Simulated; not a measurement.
# Stretching the linear Ca chain

Does stretching change the magnetism or the channel count of the linear Ca chain?

Main program and level: unnamed code; DFT PBE, plane waves, PAW; relaxation of a chain's period, in the first sound run; inputs show where later runs differ.

## 1. Set-up

The cell holds 1 atom: 1 Ca. Cell: a = 7.500 Å, b = 7.500 Å, c = 3.274 Å, α = 90.0°, β = 90.0°, γ = 90.0°. Vacuum lies along a and b. The structure's axis is c.

Coordinates:

```cif
data_structure
_symmetry_space_group_name_H-M 'P 1'
_symmetry_Int_Tables_number 1
_cell_length_a 7.5000
_cell_length_b 7.5000
_cell_length_c 3.2736
_cell_angle_alpha 90.000
_cell_angle_beta 90.000
_cell_angle_gamma 90.000
_cell_volume 184.14
loop_
_atom_site_label
_atom_site_type_symbol
_atom_site_fract_x
_atom_site_fract_y
_atom_site_fract_z
_atom_site_occupancy
Ca1 Ca 0.50000 0.50000 0.00000 1
```

## 2. The relaxed wire

Band widths follow the bond lengths, so the chain is relaxed first. The atoms and the third cell vector are free; the box across stays fixed as vacuum. Moments are seeded so that a magnetic state can form if it lies lower. A Fermi-Dirac smearing is set since the result may be a metal. The pressure printed is a third of the stress's trace over the whole box, vacuum included; only the stress along the axis is relaxed.

Input file input.yaml:

```yaml
crystal:
  lattice:
    - [7.5, 0.0, 0.0]
    - [0.0, 7.5, 0.0]
    - [0.0, 0.0, 3.2736]
  atoms:
    - { symbol: Ca, position: [0.5, 0.5, 0.0], spin: 0.5 }
magnetization:
  spin_polarized: true
kpoints:
  mp_grid: { grid: [1, 1, 25] }
scf:
  occupations: { method: fermi_dirac, width: 0.05 }
hamiltonian:
  xc: pbe
relax:
  cell: { fix: [a, b, alpha, beta, gamma] }
  max_steps: 60
```

The run is started by

```sh
$ dft run input.yaml --threads 4 --pin off --max-ram 8192MiB --backend cpu --events-out ev --progress --plain --runs-dir out
```

Numbers of over 12 decimals in the logs are rounded to 6 here.

What it wrote:

```text
Engine: dft, aarch64-unknown-linux-gnu
Pseudopotentials: kind: paw
Pseudopotential: Ca, paw, valence charge 10, recommended cutoff 420 eV (normal), Ca.paw
Functional definition: PBE
  parameter kappa = 0.804
  parameter beta = 0.066725
  exchange = pbe_x(kappa = kappa, mu = beta*pi^2/3)
  correlation = pbe_c(beta = beta)
Crystal: 1 atoms, lattice volume = 184.140 Å³
Basis set: ecut = 420 eV, 3643 PW (Γ), exchange–correlation on 108×108×48 points (8 copies of the dense FFT grid, shifted against one another)
Bands: 10, of which v1, the nominal top of the filled ones, is band 5 counted from 1 (4 counted from 0)
Symmetry: 16 space group operations
Space group: P4/mmm (ITA 123), of the structure as read, at distance tolerance 5.7e-5 Å
Magnetic group: BNS 123.339 (UNI 999), of the structure as read, at distance tolerance 5.7e-5 Å
k-points: 13 of 25
Non-local potential: Ca, projectors of the file, l = 0: 3, l = 1: 2, l = 2: 2
PAW form: soft (Blöchl's): semilocal exchange-correlation on the pseudo side does not see the compensation charge
PAW one-centre angular grid: Ca, 110 points (default); XC on 64 Gauss nodes
Initial density: superposition of atomic densities (neutral atoms: chi_scale 0, normalization atom)
Starting moments: Σ|m| = 0.5 μB on 1 of 1 site
Initial wavefunctions: pseudopotential atomic-orbital guess
Functional: x = pbe(κ = 0.804, μ = 0.219515), c = pbe(β = 0.066725)
SCF iter   1: F=—  HF=-1815.356767 eV  |F-HF|=—  |Δ(HF+E_count)|=         —  Δρ=9.14e-3 (↑6.98e-3 ↓9.14e-3)  dr2=7.40e-1  dr2_m=5.55e-2  M=0.466 μB ∫|m|=0.466 μB  β_m=0.30  ethr=3.10e-3  ⟨swp⟩=7.6  Hψ=2242  notcnv=0
preconditioner: auto → LDOS  [metal: Δε(μ)=0.057 eV  Ē_g=2.192 eV  σ=0.050 eV  W_gap=0.27  n_scr=12 (ndim 8)  ℏωp=3.9 eV  f_vac=0.443  D(μ)=3.62/eV (n_scr^D=20)]
spin=Collinear: LDOS preconditioning applied to the charge; magnetization (m = ρ↑ − ρ↓) channel mixes plain (no charge-response kernel on spin).
SCF iter   2: F=—  HF=-1815.308576 eV  |F-HF|=—  |Δ(HF+E_count)|=   4.82e-2  Δρ=7.18e-3 (↑5.51e-3 ↓7.18e-3)  dr2=5.62e-1  dr2_m=2.96e-2  M=0.466 μB ∫|m|=0.466 μB  β_m=0.30  ethr=3.10e-3  ⟨swp⟩=1.6  Hψ=496  notcnv=0
SCF iter   3: F=—  HF=-1815.118107 eV  |F-HF|=—  |Δ(HF+E_count)|=   1.90e-1  Δρ=5.11e-3 (↑5.11e-3 ↓4.51e-3)  dr2=5.84e-2  dr2_m=2.38e-2  M=0.378 μB ∫|m|=0.378 μB  β_m=0.30  ethr=3.10e-3  ⟨swp⟩=3.7  Hψ=544  notcnv=0
SCF iter   4: F=—  HF=-1815.189151 eV  |F-HF|=—  |Δ(HF+E_count)|=   7.10e-2  Δρ=3.07e-3 (↑2.49e-3 ↓3.07e-3)  dr2=4.09e-2  dr2_m=1.02e-2  M=0.433 μB ∫|m|=0.433 μB  β_m=0.30  ethr=5.84e-4  ⟨swp⟩=2.6  Hψ=490  notcnv=0
SCF iter   5: F=—  HF=-1815.194411 eV  |F-HF|=—  |Δ(HF+E_count)|=   5.26e-3  Δρ=2.12e-3 (↑1.93e-3 ↓2.12e-3)  dr2=1.04e-3  dr2_m=6.65e-3  M=0.388 μB ∫|m|=0.388 μB  β_m=0.30  ethr=4.09e-4  ⟨swp⟩=2.7  Hψ=451  notcnv=0
SCF iter   6: F=—  HF=-1815.198157 eV  |F-HF|=—  |Δ(HF+E_count)|=   3.75e-3  Δρ=1.53e-3 (↑1.35e-3 ↓1.53e-3)  dr2=7.61e-4  dr2_m=3.36e-3  M=0.393 μB ∫|m|=0.393 μB  β_m=1.00  ethr=1.04e-5  ⟨swp⟩=2.0  Hψ=328  notcnv=0
SCF iter   7: F=—  HF=-1815.202460 eV  |F-HF|=—  |Δ(HF+E_count)|=   4.30e-3  Δρ=2.78e-4 (↑2.78e-4 ↓2.20e-4)  dr2=1.76e-4  dr2_m=3.77e-5  M=0.401 μB ∫|m|=0.401 μB  β_m=1.00  ethr=7.61e-6  ⟨swp⟩=2.8  Hψ=519  notcnv=0
SCF iter   8: F=—  HF=-1815.202935 eV  |F-HF|=—  |Δ(HF+E_count)|=   4.75e-4  Δρ=1.92e-4 (↑1.92e-4 ↓1.62e-4)  dr2=1.34e-4  dr2_m=1.04e-5  M=0.405 μB ∫|m|=0.407 μB  β_m=1.00  ethr=1.76e-6  ⟨swp⟩=2.5  Hψ=353  notcnv=0
SCF iter   9: F=—  HF=-1815.203202 eV  |F-HF|=—  |Δ(HF+E_count)|=   2.67e-4  Δρ=1.06e-4 (↑8.71e-5 ↓1.06e-4)  dr2=7.72e-5  dr2_m=3.55e-6  M=0.407 μB ∫|m|=0.410 μB  β_m=1.00  ethr=1.34e-6  ⟨swp⟩=2.8  Hψ=401  notcnv=0
SCF iter  10: F=—  HF=-1815.203259 eV  |F-HF|=—  |Δ(HF+E_count)|=   5.67e-5  Δρ=1.18e-4 (↑1.18e-4 ↓5.52e-5)  dr2=6.33e-5  dr2_m=4.20e-6  M=0.412 μB ∫|m|=0.416 μB  β_m=1.00  ethr=7.72e-7  ⟨swp⟩=2.5  Hψ=357  notcnv=0
SCF iter  11: F=—  HF=-1815.203311 eV  |F-HF|=—  |Δ(HF+E_count)|=   5.24e-5  Δρ=7.46e-5 (↑7.46e-5 ↓2.77e-5)  dr2=3.44e-5  dr2_m=1.48e-6  M=0.415 μB ∫|m|=0.419 μB  β_m=1.00  ethr=6.33e-7  ⟨swp⟩=2.0  Hψ=293  notcnv=0
SCF iter  12: F=—  HF=-1815.203326 eV  |F-HF|=—  |Δ(HF+E_count)|=   1.49e-5  Δρ=3.55e-5 (↑3.55e-5 ↓1.03e-5)  dr2=2.87e-6  dr2_m=5.24e-7  M=0.415 μB ∫|m|=0.420 μB  β_m=0.30  ethr=3.44e-7  ⟨swp⟩=2.0  Hψ=313  notcnv=0
Mixer restart at iter 12: flushing history
spin-set hold released at iteration 12 (site moments contracting): the magnetisation degrees of freedom join the quasi-Newton model from the next iteration; the mixer history was flushed
SCF iter  13: F=—  HF=-1815.203331 eV  |F-HF|=—  |Δ(HF+E_count)|=   4.81e-6  Δρ=3.32e-5 (↑3.32e-5 ↓8.81e-6)  dr2=2.69e-6  dr2_m=4.64e-7  M=0.415 μB ∫|m|=0.421 μB  β_m=0.65  ethr=2.87e-8  ⟨swp⟩=1.4  Hψ=273  notcnv=0
SCF iter  14: F=—  HF=-1815.203341 eV  |F-HF|=—  |Δ(HF+E_count)|=   9.91e-6  Δρ=2.33e-5 (↑2.33e-5 ↓6.54e-6)  dr2=2.06e-6  dr2_m=1.98e-7  M=0.416 μB ∫|m|=0.422 μB  β_m=0.82  ethr=2.69e-8  ⟨swp⟩=2.8  Hψ=439  notcnv=0
SCF iter  15: F=—  HF=-1815.203344 eV  |F-HF|=—  |Δ(HF+E_count)|=   3.32e-6  Δρ=1.03e-5 (↑1.03e-5 ↓4.93e-6)  dr2=8.94e-7  dr2_m=2.49e-8  M=0.416 μB ∫|m|=0.423 μB  β_m=0.91  ethr=2.06e-8  ⟨swp⟩=2.5  Hψ=402  notcnv=0
SCF iter  16: F=—  HF=-1815.203344 eV  |F-HF|=—  |Δ(HF+E_count)|=   1.09e-7  Δρ=4.43e-6 (↑4.43e-6 ↓3.52e-6)  dr2=1.05e-7  dr2_m=1.33e-8  M=0.417 μB ∫|m|=0.423 μB  β_m=0.96  ethr=8.94e-9  ⟨swp⟩=2.6  Hψ=430  notcnv=0
SCF iter  17: F=—  HF=-1815.203345 eV  |F-HF|=—  |Δ(HF+E_count)|=   2.43e-7  Δρ=1.25e-6 (↑9.49e-7 ↓1.25e-6)  dr2=5.00e-9  dr2_m=1.05e-9  M=0.416 μB ∫|m|=0.423 μB  β_m=0.98  ethr=1.00e-9  ⟨swp⟩=4.4  Hψ=731  notcnv=0
SCF iter  18: F=—  HF=-1815.203345 eV  |F-HF|=—  |Δ(HF+E_count)|=   1.35e-8  Δρ=5.27e-7 (↑5.27e-7 ↓3.16e-7)  dr2=6.28e-10  dr2_m=1.95e-10  M=0.416 μB ∫|m|=0.423 μB  β_m=0.99  ethr=5.00e-11  ⟨swp⟩=3.7  Hψ=653  notcnv=0
SCF iter  19: F=-1815.203345 eV  HF=-1815.203345 eV  |F-HF|=8.89e-11  |Δ(HF+E_count)|=  7.00e-10  Δρ=1.92e-7 (↑1.92e-7 ↓1.06e-7)  dr2=7.92e-11  dr2_m=2.80e-11  M=0.416 μB ∫|m|=0.423 μB  ethr=6.28e-12  ⟨swp⟩=2.2  Hψ=505  notcnv=0
SCF 1 converged in 19 iterations: F = -1815.203345 eV  dr2 = 7.92e-11
  greatest PAW one-centre occupation: 0.996 electrons in one spin orbital (limit 2), on the Ca atom at site 0 (counted from 0), in its partial waves of l = 0
[...]
relax step   4: F+E_penalty+E_count = -1815.46205782 eV  Δ(F+E_penalty+E_count) = -5.954e-2 eV  max|allowed force component| = 0.000e0 eV/Å  Δτ_max = 0.0000 Å  P = -0.133 GPa  Ω = 209.534 Å³  energy of the carried Pulay correction = -1.980e-4 eV  fix = [a, b, alpha, beta, gamma]  reactions: a -0.580, b -0.580 GPa  (12 SCF iters, dr2 threshold 1.00e-7 eV, accepted)
[...]
relax step   5: F+E_penalty+E_count = -1815.49200121 eV  Δ(F+E_penalty+E_count) = -2.994e-2 eV  max|allowed force component| = 0.000e0 eV/Å  Δτ_max = 0.0000 Å  P = -0.278 GPa  Ω = 218.511 Å³  energy of the carried Pulay correction = -2.610e-4 eV  fix = [a, b, alpha, beta, gamma]  reactions: a -0.577, b -0.577 GPa  (11 SCF iters, dr2 threshold 1.00e-7 eV, accepted)
[...]
relax step   6: F+E_penalty+E_count = -1815.49906589 eV  Δ(F+E_penalty+E_count) = -7.065e-3 eV  max|allowed force component| = 0.000e0 eV/Å  Δτ_max = 0.0000 Å  P = -0.381 GPa  Ω = 225.552 Å³  energy of the carried Pulay correction = -3.080e-4 eV  fix = [a, b, alpha, beta, gamma]  reactions: a -0.575, b -0.575 GPa  (11 SCF iters, dr2 threshold 1.00e-7 eV, accepted)
[...]
relax step   7: F+E_penalty+E_count = -1815.50339293 eV  Δ(F+E_penalty+E_count) = -4.327e-3 eV  max|allowed force component| = 0.000e0 eV/Å  Δτ_max = 0.0000 Å  P = -0.350 GPa  Ω = 225.552 Å³  fix = [a, b, alpha, beta, gamma]  reactions: a -0.570, b -0.570 GPa  stress off target by 8.98e-2 GPa on what of the cell is left free  SCF on the basis re-selected at this cell (its energy is not comparable with the rows above)  (8 SCF iters)
[...]
relax step   8: F+E_penalty+E_count = -1815.50407379 eV  Δ(F+E_penalty+E_count) = -6.809e-4 eV  max|allowed force component| = 0.000e0 eV/Å  Δτ_max = 0.0000 Å  P = -0.372 GPa  Ω = 227.561 Å³  energy of the carried Pulay correction = -1.721e-5 eV  fix = [a, b, alpha, beta, gamma]  reactions: a -0.569, b -0.569 GPa  (9 SCF iters, dr2 threshold 2.01e-8 eV, accepted)
[...]
relax step   9: F+E_penalty+E_count = -1815.50411640 eV  Δ(F+E_penalty+E_count) = -4.261e-5 eV  max|allowed force component| = 0.000e0 eV/Å  Δτ_max = 0.0000 Å  P = -0.378 GPa  Ω = 228.226 Å³  energy of the carried Pulay correction = -2.285e-5 eV  fix = [a, b, alpha, beta, gamma]  reactions: a -0.568, b -0.568 GPa  (8 SCF iters, accepted)
Basis set: ecut = 420 eV, 4461 PW (Γ), exchange–correlation on 108×108×60 points (8 copies of the dense FFT grid, shifted against one another)
iter 1 solved again at ethr=8.01e-6 eV; its pass at ethr=3.10e-3 eV (dr2=8.01e-4 eV) is discarded
SCF iter   1: F=—  HF=-1815.504180 eV  |F-HF|=—  |Δ(HF+E_count)|=         —  Δρ=3.67e-6 (↑3.67e-6 ↓3.67e-6)  dr2=3.03e-8  dr2_m=9.12e-12  M=0.000 μB ∫|m|=0.000 μB  β_m=0.30  ethr=8.01e-6  ⟨swp⟩=2.8  Hψ=2860  notcnv=0
eigensolver tolerance schedule: the retry pair's looser diagonalisation over-reported the residual by 26442.05 of it (diagonalisation noise at an unbounded share of the residual, at the tolerance the schedule requests for it); recorded, not acted on — ethr = c·dr2/N_el stays at c = 1.0e-1
preconditioner: auto → none  [insulator: Δε(μ)=0.292 eV  Ē_g=2.042 eV  σ=0.050 eV  W_gap=0.88  n_scr=10 (ndim 8)  ℏωp=3.5 eV  f_vac=0.403  D(μ)=0.60/eV (n_scr^D=0)  ε∞_Penn≈3.9]
SCF iter   2: F=—  HF=-1815.504134 eV  |F-HF|=—  |Δ(HF+E_count)|=   4.62e-5  Δρ=2.23e-6 (↑2.23e-6 ↓2.23e-6)  dr2=8.40e-9  dr2_m=8.53e-12  M=0.000 μB ∫|m|=0.000 μB  β_m=0.29  ethr=3.03e-10  ⟨swp⟩=3.4  Hψ=588  notcnv=0
SCF iter   3: F=—  HF=-1815.504136 eV  |F-HF|=—  |Δ(HF+E_count)|=   2.14e-6  Δρ=1.65e-6 (↑1.65e-6 ↓1.65e-6)  dr2=4.06e-9  dr2_m=8.27e-12  M=0.000 μB ∫|m|=0.000 μB  β_m=0.65  ethr=8.40e-11  ⟨swp⟩=2.0  Hψ=296  notcnv=0
SCF iter   4: F=—  HF=-1815.504139 eV  |F-HF|=—  |Δ(HF+E_count)|=   2.71e-6  Δρ=1.33e-7 (↑1.33e-7 ↓1.09e-7)  dr2=6.60e-11  dr2_m=6.96e-12  M=0.000 μB ∫|m|=0.000 μB  β_m=0.68  ethr=4.06e-11  ⟨swp⟩=3.0  Hψ=427  notcnv=0
SCF iter   5: F=—  HF=-1815.504139 eV  |F-HF|=—  |Δ(HF+E_count)|=   2.55e-8  Δρ=9.21e-8 (↑9.21e-8 ↓8.17e-8)  dr2=2.97e-11  dr2_m=6.19e-12  M=0.000 μB ∫|m|=0.000 μB  β_m=0.77  ethr=1.00e-12  ⟨swp⟩=6.0  Hψ=917  notcnv=0
SCF iter   6: F=-1815.504139 eV  HF=-1815.504139 eV  |F-HF|=4.30e-11  |Δ(HF+E_count)|=  1.58e-10  Δρ=6.42e-8 (↑6.42e-8 ↓6.17e-8)  dr2=7.25e-12  dr2_m=5.37e-12  M=0.000 μB ∫|m|=0.000 μB  ethr=1.00e-12  ⟨swp⟩=4.0  Hψ=999  notcnv=0
the starting moments were not kept: the SCF closed with an absolute magnetisation of 1.3e-4 μB, where they sum to 0.5 μB in size (1 site). That is at most 0.1 of that sum.
SCF 10 converged in 6 iterations: F = -1815.504139 eV  dr2 = 7.25e-12
relax step  10: F+E_penalty+E_count = -1815.50413868 eV  Δ(F+E_penalty+E_count) = -2.227e-5 eV  max|allowed force component| = 0.000e0 eV/Å  Δτ_max = 0.0000 Å  P = -0.378 GPa  Ω = 228.226 Å³  fix = [a, b, alpha, beta, gamma]  reactions: a -0.568, b -0.568 GPa  stress off target by 1.03e-3 GPa on what of the cell is left free  SCF on the basis re-selected at this cell (its energy is not comparable with the rows above)  (6 SCF iters)
basis re-selected at this cell: Δ(F+E_penalty+E_count) = -2.227e-5 eV, ΔP = +0.000 GPa vs the last step (what re-selecting the basis moved, of the pressure what is left beyond the Pulay correction that the steps carried, after the strain that the cell walked since its last selection, with what the two solves' SCF thresholds leave and, on support functions, any second-order correction that the steps lacked; it is no measure of the basis error at this ecutwfc). The dense FFT grid was sized anew with the basis: this SCF ran on 54×54×30 points, the steps before it on 54×54×27, so part of this shift can come from that change (see relax.cell in the input reference). [rest of the remark cut]
SCF converged after 6 iterations
Magnetization: 0.0000 μB (5.0000 up, 5.0000 down)
Absolute magnetization: 0.0001 μB (∫|ρ↑−ρ↓|, with the PAW one-centre terms)
Spin contamination: 0.0000 ħ² per cell (⟨S²⟩ above its minimum at these occupations)
Per-site moments (μB) at R_I (Å): [(4.595415133159921e-6, 1.673655)]
Free energy (F): -1815.504139 eV
Harris-Foulkes:  -1815.504139 eV  (|F-HF|=4.30e-11)
Internal energy: -1815.497132 eV  (E = F + TS)
E sigma→0 (E₀):  -1815.500635 eV
Entropy (-TS):   -0.007007 eV (-7.007 meV/atom)
Fermi energy:    -0.869392 eV
--- Per-component energies (eV) ---
  E_band       = -251.570788
  E_kinetic    = 270.858535
  E_local      = -1385.002662  (includes V_loc(G=0)·N_el)
  E_nonlocal   = 63.558396
  E_hartree    = 514.615389
  E_xc         = -133.286269
  E_vxc        = -165.884814  (∫ρ·V_xc dr)
  E_paw        = -858.036532  (= ΣΔE_a)
  E_vpaw       = -64.331032  (= ΣTr[D̂ρ^β])
  E_aug_tail   = -0.000006  (compensation charges beyond the density's cutoff)
  E_ewald      = -288.203983
  E_smearing   = -0.007007  (= −TS)
  E_closure    = -0.000000  (closes the sum)
  Σ components = -1815.504139   (vs F -1815.504139, Δ=0.00e0)
--- Forces (eV/Å), atoms counted from 1 ---
  atom   1  Ca     0.00000000     0.00000000     0.00000000
  max |Σ_I F_I| component: 3.16e-29 eV/Å
--- Stress (GPa, compression-positive) ---
       -0.568029       0.000000       0.000000
        0.000000      -0.568029       0.000000
        0.000000       0.000000       0.001028
  P = ⅓ Tr σ = -0.3783 GPa (-3.783 kbar)
--- Relaxed structure (8 steps of the walk, 8 accepted, 2 SCFs on fresh bases) ---
  F+E_penalty+E_count = -1815.50413868 eV   max|allowed force component| = 0.000e0 eV/Å   (the final SCF, on the basis selected at the relaxed cell)
  cell:  # Å, volume = 228.2256 Å³
    - [7.5, 0.0, 0.0]
    - [0.0, 7.5, 0.0]
    - [0.0, 0.0, 4.057345]
  atoms:
    - { symbol: Ca, position: [0.5, 0.5, 0.0] }
```

Elapsed: 13 s, on 4 threads of Arm Neoverse V2, shared host; peak memory 0.42 GiB.

The steps of the relaxation:

| step | energy less that of the first step (eV) | largest force component (eV/Å) | pressure (GPa) | volume (Å³) |
| --- | --- | --- | --- | --- |
| 1 | 0.0000 | 0.0000 | 0.46 | 184.14 |
| 2 | -0.1043 | 0.0000 | 0.28 | 191.58 |
| 3 | -0.1992 | 0.0000 | 0.08 | 200.56 |
| 4 | -0.2587 | 0.0000 | -0.13 | 209.53 |
| 5 | -0.2887 | 0.0000 | -0.28 | 218.51 |
| 6 | -0.2957 | 0.0000 | -0.38 | 225.55 |
| 7* | -0.3000 | 0.0000 | -0.35 | 225.55 |
| 8 | -0.3007 | 0.0000 | -0.37 | 227.56 |
| 9 | -0.3008 | 0.0000 | -0.38 | 228.23 |
| 10* | -0.3008 | 0.0000 | -0.38 | 228.23 |

Relaxation steps marked * repeat the geometry before them on a plane-wave basis chosen anew for their cell, so energy and pressure can jump there.

| cell as run | before | after | change |
| --- | --- | --- | --- |
| c (Å) | 3.274 | 4.057 | +23.9 % |

The relaxed structure:

```xyz
1
Lattice="7.5000 0.0000 0.0000 0.0000 7.5000 0.0000 0.0000 0.0000 4.0573" Properties=species:S:1:pos:R:3
Ca    3.7500    3.7500    0.0000
```

This step gave:

```
energy at zero smearing    : -1815.5006 eV
cell length along the wire : 4.057 Å
```

The cell's length comes to 4.057 Å with no moment. That is +24 % against the start, more than a small adjustment.

The cell grew by 23.9 % in its periodic edges.

(Continued in part 2 of 3.)

[Logs are printed without paths, hosts, clocks, repeated set-up lines and the standing remarks that a program may print on its own settings, such as how far it seeks lower states.]

[Hosts, paths, dates, database ids (printed as entryN), source tags and the programs' standing remarks are cut or masked in the printed files.]
